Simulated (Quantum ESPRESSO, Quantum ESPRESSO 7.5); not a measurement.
# 1T-CdBr2, 1 layer: vacuum convergence

Aim: how far one choice must go before the vacuum level and the energy of 1T-CdBr2, 1 layer stand still, and what it costs.

Main program and level: Quantum ESPRESSO 7.5; plane-wave DFT, PBE, SPMS norm-conserving pseudopotentials.

**1. Starting point**

The cell holds 3 atoms: 2 Br and 1 Cd. Cell: a = 4.070 Å, b = 4.070 Å, c = 26.169 Å, α = 90.0°, β = 90.0°, γ = 120.0°. It derives from CdBr2. Vacuum lies along c.

**2. SCF with pw.x: 24 Å of vacuum**

The first run is the reference of the series.

File c0.in:

```
&control
  prefix = 'c0'
  outdir = './out'
  pseudo_dir = './pseudo'
  calculation = 'scf'
  tprnfor = .true.
/
&system
  ibrav = 0
  nat = 3
  ntyp = 2
  ecutwfc = 60
  ecutrho = 240
  occupations = 'smearing'
  smearing = 'fd'
  degauss = 0.004
/
&electrons
  conv_thr = 1e-07
  mixing_beta = 0.4
  electron_maxstep = 120
  mixing_mode = 'local-TF'
/
ATOMIC_SPECIES
  Br  79.9040  35_Br_7_2.1_2.2_pbe_n_v1.0.upf
  Cd  112.4140  48_Cd_20_2.2_2.3_pbe_n_v1.0.upf
CELL_PARAMETERS angstrom
  4.07000000000000 0.00000000000000 0.00000000000000
  -2.03500000000000 3.52472339340267 0.00000000000000
  0.00000000000000 0.00000000000000 26.16897272151280
ATOMIC_POSITIONS crystal
  Br  0.666666666667 0.333333333333 0.458558313607
  Cd  0.000000000000 0.000000000000 0.500000000000
  Br  0.333333333333 0.666666666667 0.541441686393
K_POINTS automatic
  6 6 1 0 0 0
```

Started as:

```
OMP_NUM_THREADS=1 mpirun -n 4 pw.x -nk 2 -in c0.in > c0.out
```

Log:

```text
Program PWSCF v.7.5 starts
[citation notice left out]

     Parallel version (MPI & OpenMP), running on       4 processor cores
     Number of MPI processes:                 4
     Threads/MPI process:                     1

     MPI processes distributed on     1 nodes
[...]
Current dimensions of program PWSCF are:
     Max number of different atomic species (ntypx) = 10
     Max number of k-points (npk) =  40000
     Max angular momentum in pseudopotentials (lmaxx) =  4
     Message from routine setup:
     using ibrav=0 with symmetry is DISCOURAGED, use correct ibrav instead

     K-points division:     npool     =       2
     R & G space division:  proc/nbgrp/npool/nimage =       2
     Subspace diagonalization in iterative solution of the eigenvalue problem:
     a serial algorithm will be used

     Parallelization info
     --------------------
     sticks:   dense  smooth     PW     G-vecs:    dense   smooth      PW
     Min         483     483    141                79368    79368   12195
     Max         484     484    142                79377    79377   12206
     Sum         967     967    283               158745   158745   24401

     Using Slab Decomposition

     bravais-lattice index     =            0
     lattice parameter (alat)  =       7.6912  a.u.
     unit-cell volume          =    2533.3939 (a.u.)^3
     number of atoms/cell      =            3
     number of atomic types    =            2
     number of electrons       =        34.00
     number of Kohn-Sham states=           21
     kinetic-energy cutoff     =      60.0000  Ry
     charge density cutoff     =     240.0000  Ry
     scf convergence threshold =      1.0E-07
     mixing beta               =       0.4000
     number of iterations used =            8  local-TF  mixing
     Exchange-correlation= PBE
                           (   1   4   3   4   0   0   0)

     celldm(1)=   7.691185  celldm(2)=   0.000000  celldm(3)=   0.000000
     celldm(4)=   0.000000  celldm(5)=   0.000000  celldm(6)=   0.000000

     crystal axes: (cart. coord. in units of alat)
               a(1) = (   1.000000   0.000000   0.000000 )
               a(2) = (  -0.500000   0.866025   0.000000 )
               a(3) = (   0.000000   0.000000   6.429723 )

     reciprocal axes: (cart. coord. in units 2 pi/alat)
               b(1) = (  1.000000  0.577350 -0.000000 )
               b(2) = (  0.000000  1.154701  0.000000 )
               b(3) = (  0.000000 -0.000000  0.155528 )

     PseudoPot. # 1 for Br read from file:
     ./pseudo/35_Br_7_2.1_2.2_pbe_n_v1.0.upf
     Pseudo is Norm-conserving + core correction, Zval =  7.0
     Generated using ONCVPSP code by D. R. Hamann
     Using radial grid of 1096 points,  6 beta functions with:
                l(1) =   0
                l(2) =   0
                l(3) =   1
                l(4) =   1
                l(5) =   2
                l(6) =   2

     PseudoPot. # 2 for Cd read from file:
     ./pseudo/48_Cd_20_2.2_2.3_pbe_n_v1.0.upf
     Pseudo is Norm-conserving + core correction, Zval = 20.0
     Generated using ONCVPSP code by D. R. Hamann
     Using radial grid of 1376 points,  6 beta functions with:
                l(1) =   0
                l(2) =   0
                l(3) =   1
                l(4) =   1
                l(5) =   2
                l(6) =   2

     atomic species   valence    mass     pseudopotential
     Br                7.00    79.90400     Br( 1.00)
     Cd               20.00   112.41400     Cd( 1.00)

     12 Sym. Ops., with inversion, found

   Cartesian axes

     site n.     atom                  positions (alat units)
         1        Br     tau(   1) = (   0.5000000   0.2886751   2.9484029  )
         2        Cd     tau(   2) = (   0.0000000   0.0000000   3.2148615  )
         3        Br     tau(   3) = (  -0.0000000   0.5773503   3.4813201  )

     number of k points=     7  Fermi-Dirac smearing, width (Ry)=  0.0040
                       cart. coord. in units 2pi/alat
        k(    1) = (   0.0000000   0.0000000   0.0000000), wk =   0.0555556
        k(    2) = (   0.0000000   0.1924501   0.0000000), wk =   0.3333333
        k(    3) = (   0.0000000   0.3849002   0.0000000), wk =   0.3333333
        k(    4) = (   0.0000000  -0.5773503   0.0000000), wk =   0.1666667
        k(    5) = (   0.1666667   0.2886751   0.0000000), wk =   0.3333333
        k(    6) = (   0.1666667   0.4811252   0.0000000), wk =   0.6666667
        k(    7) = (   0.3333333   0.5773503   0.0000000), wk =   0.1111111

     Dense  grid:   158745 G-vectors     FFT dimensions: (  40,  40, 243)

     Estimated max dynamical RAM per process >     109.63 MB

     Estimated total dynamical RAM >     399.76 MB

     Initial potential from superposition of free atoms

     starting charge      33.9997, renormalised to      34.0000

     negative rho (up, down):  3.701E-05 0.000E+00
     Starting wfcs are   18 randomized atomic wfcs +    3 random wfcs

     total cpu time spent up to now is        0.6 secs

     per-process dynamical memory:    60.2 Mb

     Self-consistent Calculation

     iteration #  1     ecut=    60.00 Ry     beta= 0.40
     Davidson diagonalization with overlap
     ethr =  1.00E-02,  avg # of iterations =  6.0

     Threshold (ethr) on eigenvalues was too large:
     Diagonalizing with lowered threshold

     Davidson diagonalization with overlap
     ethr =  2.81E-04,  avg # of iterations =  4.7

     negative rho (up, down):  2.024E-05 0.000E+00

     total cpu time spent up to now is        3.5 secs

     total energy              =    -398.27487220 Ry
     estimated scf accuracy    <       0.09440727 Ry

     iteration #  2     ecut=    60.00 Ry     beta= 0.40
[...]
negative rho (up, down):  5.667E-04 0.000E+00

[...]
total energy              =    -398.25211964 Ry
     estimated scf accuracy    <       0.04562712 Ry

     iteration #  3     ecut=    60.00 Ry     beta= 0.40
[...]
negative rho (up, down):  1.921E-03 0.000E+00

[...]
total energy              =    -398.26066625 Ry
     estimated scf accuracy    <       0.00145894 Ry

     iteration #  4     ecut=    60.00 Ry     beta= 0.40
[...]
negative rho (up, down):  3.197E-03 0.000E+00

[...]
total energy              =    -398.26062019 Ry
     estimated scf accuracy    <       0.00037135 Ry

     iteration #  5     ecut=    60.00 Ry     beta= 0.40
[...]
negative rho (up, down):  3.456E-03 0.000E+00

[...]
total energy              =    -398.26063453 Ry
     estimated scf accuracy    <       0.00007549 Ry

     iteration #  6     ecut=    60.00 Ry     beta= 0.40
[...]
negative rho (up, down):  3.260E-03 0.000E+00

[...]
total energy              =    -398.26062285 Ry
     estimated scf accuracy    <       0.00007367 Ry

     iteration #  7     ecut=    60.00 Ry     beta= 0.40
[...]
negative rho (up, down):  1.999E-03 0.000E+00

[...]
total energy              =    -398.26060859 Ry
     estimated scf accuracy    <       0.00001678 Ry

     iteration #  8     ecut=    60.00 Ry     beta= 0.40
[...]
negative rho (up, down):  1.675E-03 0.000E+00

[...]
total energy              =    -398.26060367 Ry
     estimated scf accuracy    <       0.00000829 Ry

     iteration #  9     ecut=    60.00 Ry     beta= 0.40
[...]
negative rho (up, down):  5.193E-04 0.000E+00

[...]
total energy              =    -398.26058800 Ry
     estimated scf accuracy    <       0.00000425 Ry

     iteration # 10     ecut=    60.00 Ry     beta= 0.40
[...]
negative rho (up, down):  3.073E-04 0.000E+00

[...]
total energy              =    -398.26058738 Ry
     estimated scf accuracy    <       0.00000077 Ry

     iteration # 11     ecut=    60.00 Ry     beta= 0.40
[...]
negative rho (up, down):  2.212E-05 0.000E+00

[...]
total energy              =    -398.26058722 Ry
     estimated scf accuracy    <       0.00000013 Ry

     iteration # 12     ecut=    60.00 Ry     beta= 0.40
[...]
End of self-consistent calculation

          k = 0.0000 0.0000 0.0000 ( 19909 PWs)   bands (ev):

  -105.3173 -66.3715 -66.3632 -66.3632 -19.0803 -17.5226 -12.0244 -12.0244
   -11.4004 -11.2665 -11.2665  -6.8824  -5.3725  -5.3725  -4.9025  -4.7632
    -4.7632  -0.7918   1.1610   2.1798   2.3465

          k = 0.0000 0.1925 0.0000 ( 19961 PWs)   bands (ev):

  -105.3173 -66.3715 -66.3634 -66.3632 -18.9225 -17.6140 -11.9451 -11.8174
   -11.3767 -11.2820 -11.2745  -7.3430  -6.2986  -6.0139  -5.0934  -4.4708
    -4.4266   0.0711   1.5011   2.2338   2.4967

          k = 0.0000 0.3849 0.0000 ( 19898 PWs)   bands (ev):

  -105.3173 -66.3714 -66.3638 -66.3633 -18.5406 -17.8281 -11.7980 -11.5597
   -11.2969 -11.2516 -11.1679  -8.4100  -7.2239  -6.8478  -5.2090  -4.4516
    -4.1804   0.4077   1.8439   3.2137   3.5907

          k = 0.0000-0.5774 0.0000 ( 19806 PWs)   bands (ev):

  -105.3173 -66.3714 -66.3640 -66.3634 -18.2144 -18.0501 -11.7412 -11.6312
   -11.2056 -11.2053 -10.9585  -8.8041  -7.7279  -7.2118  -5.2400  -4.4517
    -4.1090   0.2500   2.1593   4.1300   4.3422

          k = 0.1667 0.2887 0.0000 ( 19899 PWs)   bands (ev):

  -105.3173 -66.3714 -66.3636 -66.3633 -18.6537 -17.7603 -11.8136 -11.5508
   -11.3727 -11.2700 -11.2325  -8.1453  -7.1212  -6.5985  -4.9721  -4.5229
    -4.3908   0.6767   2.1439   2.5303   3.2011

          k = 0.1667 0.4811 0.0000 ( 19858 PWs)   bands (ev):

  -105.3173 -66.3714 -66.3639 -66.3635 -18.2910 -17.9671 -11.6693 -11.5246
   -11.2934 -11.2055 -11.0848  -8.9048  -7.5571  -7.1505  -5.4926  -4.3418
    -4.2185   0.7905   2.8427   3.8572   4.1559

[...]
the Fermi energy is    -2.0353 ev

!    total energy              =    -398.26058725 Ry
     estimated scf accuracy    <          7.2E-09 Ry
     smearing contrib. (-TS)   =      -0.00000000 Ry
     internal energy E=F+TS    =    -398.26058725 Ry

     The total energy is F=E-TS. E is the sum of the following terms:
     one-electron contribution =   -2039.29452052 Ry
     hartree contribution      =    1015.39723359 Ry
     xc contribution           =     -63.69748180 Ry
     ewald contribution        =     689.33418147 Ry

     convergence has been achieved in  12 iterations

     Forces acting on atoms (cartesian axes, Ry/au):

     atom    1 type  1   force =     0.00000000    0.00000000   -0.12817333
     atom    2 type  2   force =     0.00000000    0.00000000    0.00000000
     atom    3 type  1   force =     0.00000000    0.00000000    0.12817333

     Total force =     0.181264     Total SCF correction =     0.000157

[...]
=------------------------------------------------------------------------------=
   JOB DONE.
=------------------------------------------------------------------------------=
```

Elapsed: 22 s, on 4 MPI ranks of Arm Neoverse V2, shared host; peak memory 0.51 GiB.

Numbers from this step:

| Property | Result |
| --- | --- |
| free energy | -5418.6113 eV |
| Fermi energy | -2.035 eV |
| valence top, on the run's zero | -4.109 eV |
| conduction bottom, on the run's zero | -0.7918 eV |
| gap by band count | 3.317 eV |

The program's own clock; routines nest. Time by routine:

| routine | wall time (s) | calls |
| --- | --- | --- |
| PWSCF | 21.38 | 1 |
| electrons | 20.56 | 1 |
| c_bands | 12.73 | 13 |
| cegterg | 12.04 | 52 |
| h_psi | 10.36 | 337 |
| fftw | 9.8 | 6830 |
| vloc_psi | 9 | 337 |
| mix_rho | 5.17 | 13 |
| ffts | 3.11 | 1366 |
| sum_band | 1.97 | 13 |
| calbec | 0.71 | 353 |
| add_vuspsi | 0.67 | 337 |
| h_psi:calbec | 0.65 | 337 |
| v_of_rho | 0.61 | 13 |

The run needed 12 iterations to bring the estimated error under 1e-07 Ry; the largest force on any atom, held or free, is 3.30 eV/Å, so this geometry is far from relaxed and its levels are not those of the real material.

**3. Electrostatic potential**

The vacuum level is read from the electrostatic potential (plot_num = 11), averaged over planes.

File c0.pot.in:

```
&inputpp
  prefix = 'c0'
  outdir = './out'
  filplot = 'c0.pot.dat'
  plot_num = 11
/
```

Started as:

```
OMP_NUM_THREADS=1 mpirun -n 4 pp.x -in c0.pot.in > c0.pot.out
```

Log:

```text
[banner, memory and clock lines left out]
Program POST-PROC v.7.5 starts

          URL

     ./out/c0.save/

     IMPORTANT: XC functional enforced from input :
     Exchange-correlation= PBE
                           (   1   4   3   4   0   0   0)
     Any further DFT definition will be discarded
     Please, verify this is what you really want

     Calling punch_plot, plot_num =  11
     Writing data to file  c0.pot.dat
     Message from routine chdens:
     namelist plot not found or invalid, exiting
```

Run time: 0.82 s. Hardware: 4 MPI ranks; peak memory 0.09 GiB; 2.9 s of CPU time.

Numbers from this step:

```
potential in the middle of the vacuum, over the valence top : 6.753 eV
```

Electrostatic potential energy of an electron; zero at the highest filled level of the SCF mesh. Table of potential energy, planar mean by z:

| z (Å) | potential energy, planar mean (eV) |
| --- | --- |
| 0 | 6.75 |
| 1 | 6.75 |
| 2 | 6.75 |
| 3 | 6.75 |
| 4 | 6.75 |
| 5 | 6.75 |
| 6 | 6.75 |
| 7 | 6.75 |
| 8 | 6.75 |
| 9 | 6.75 |
| 10 | 6.67 |
| 11 | 4.90 |
| 12 | -6.34 |
| 13 | -11.2 |
| 14 | -6.81 |
| 15 | 3.62 |
| 16 | 6.61 |
| 17 | 6.75 |
| 18 | 6.75 |
| 19 | 6.75 |
| 20 | 6.75 |
| 21 | 6.75 |
| 22 | 6.75 |
| 23 | 6.75 |
| 24 | 6.75 |
| 25 | 6.75 |
| 26 | 6.75 |

Inside the slab this potential holds the local part of the pseudopotentials, which can be repulsive at the nuclei; only its value in the vacuum has a meaning of its own.

**4. Ground state: 18 Å of vacuum**

c2.in is the input of step 2 with these lines changed:

```diff
@@ -1,3 +1,3 @@
 &control
-  prefix = 'c0'
+  prefix = 'c2'
   outdir = './out'
@@ -29,7 +29,7 @@
   -2.03500000000000 3.52472339340267 0.00000000000000
-  0.00000000000000 0.00000000000000 26.16897272151280
+  0.00000000000000 0.00000000000000 20.16897272151280
 ATOMIC_POSITIONS crystal
-  Br  0.666666666667 0.333333333333 0.458558313607
+  Br  0.666666666667 0.333333333333 0.446229965416
   Cd  0.000000000000 0.000000000000 0.500000000000
-  Br  0.333333333333 0.666666666667 0.541441686393
+  Br  0.333333333333 0.666666666667 0.553770034584
 K_POINTS automatic
```

Started as:

```
OMP_NUM_THREADS=1 mpirun -n 4 pw.x -nk 2 -in c2.in > c2.out
```

Log:

```text
[banner, memory and clock lines left out]
Program PWSCF v.7.5 starts
[...]
Message from routine setup:
[...]
number of electrons       =        34.00
     number of Kohn-Sham states=           21
     kinetic-energy cutoff     =      60.0000  Ry
     charge density cutoff     =     240.0000  Ry
[...]
number of k points=     7  Fermi-Dirac smearing, width (Ry)=  0.0040
[...]
Dense  grid:   122437 G-vectors     FFT dimensions: (  40,  40, 192)
[...]
negative rho (up, down):  2.561E-05 0.000E+00
     Starting wfcs are   18 randomized atomic wfcs +    3 random wfcs
[...]
negative rho (up, down):  1.000E-05 0.000E+00
[...]
estimated scf accuracy    <       0.09438878 Ry
[...]
negative rho (up, down):  8.093E-04 0.000E+00
[...]
estimated scf accuracy    <       0.05049418 Ry
[...]
negative rho (up, down):  2.761E-03 0.000E+00
[...]
estimated scf accuracy    <       0.00210212 Ry
[...]
negative rho (up, down):  4.947E-03 0.000E+00
[...]
estimated scf accuracy    <       0.00058113 Ry
[...]
negative rho (up, down):  4.904E-03 0.000E+00
[...]
estimated scf accuracy    <       0.00012162 Ry
[...]
negative rho (up, down):  4.677E-03 0.000E+00
[...]
estimated scf accuracy    <       0.00006030 Ry
[...]
negative rho (up, down):  1.888E-03 0.000E+00
[...]
estimated scf accuracy    <       0.00002645 Ry
[...]
negative rho (up, down):  1.053E-03 0.000E+00
[...]
estimated scf accuracy    <       0.00000805 Ry
[...]
negative rho (up, down):  1.531E-04 0.000E+00
[...]
estimated scf accuracy    <       0.00001574 Ry
[...]
negative rho (up, down):  8.045E-05 0.000E+00
[...]
estimated scf accuracy    <       0.00000058 Ry
[...]
negative rho (up, down):  1.313E-05 0.000E+00
[...]
estimated scf accuracy    <       0.00000011 Ry
[...]
the Fermi energy is    -1.2480 ev
!    total energy              =    -398.26057825 Ry
     estimated scf accuracy    <          6.6E-09 Ry
     smearing contrib. (-TS)   =      -0.00000000 Ry
     internal energy E=F+TS    =    -398.26057825 Ry
[...]
one-electron contribution =   -1511.30382028 Ry
     hartree contribution      =     752.38529402 Ry
     xc contribution           =     -63.69747908 Ry
     ewald contribution        =     424.35542709 Ry
     convergence has been achieved in  12 iterations
[...]
Total force =     0.181263     Total SCF correction =     0.000013
[...]
```

It took 17 s on 4 MPI ranks; peak memory 0.43 GiB.

Read from the output:

| Item | Value |
| --- | --- |
| free energy | -5418.6112 eV |
| Fermi energy | -1.248 eV |
| valence top, on the run's zero | -3.322 eV |
| conduction bottom, on the run's zero | -0.005222 eV |

The program's own clock; routines nest. Time by routine:

| routine | wall time (s) | calls |
| --- | --- | --- |
| PWSCF | 16.02 | 1 |
| electrons | 15.37 | 1 |
| c_bands | 9.71 | 13 |
| cegterg | 9.14 | 52 |
| h_psi | 7.78 | 310 |
| fftw | 7.27 | 6988 |
| vloc_psi | 6.72 | 310 |
| mix_rho | 3.68 | 13 |
| ffts | 2.07 | 1366 |
| sum_band | 1.44 | 13 |
| calbec | 0.55 | 326 |
| add_vuspsi | 0.52 | 310 |
| h_psi:calbec | 0.5 | 310 |
| v_of_rho | 0.48 | 13 |

**5. Electrostatic potential**

File c2.pot.in:

```
&inputpp
  prefix = 'c2'
  outdir = './out'
  filplot = 'c2.pot.dat'
  plot_num = 11
/
```

Started as:

```
OMP_NUM_THREADS=1 mpirun -n 4 pp.x -in c2.pot.in > c2.pot.out
```

Run time: 0.79 s. Hardware: 4 MPI ranks; peak memory 0.12 GiB.

Counted from each run's own zero (the valence top), the vacuum level differs from the first run's by -0 meV.

[end of part 1 of 2]

[Logs are printed without paths, hosts, clocks, repeated set-up lines and the standing remarks that a program may print on its own settings, such as how far it seeks lower states.]

[Hosts, paths, dates, database ids (printed as entryN), source tags and the programs' standing remarks are cut or masked in the printed files.]

[Maps of the electrostatic potential energy from the unnamed code leave out the sawtooth potential of an applied field or a dipole correction, so their vacuum need not be flat; planar profiles and work functions include it.]
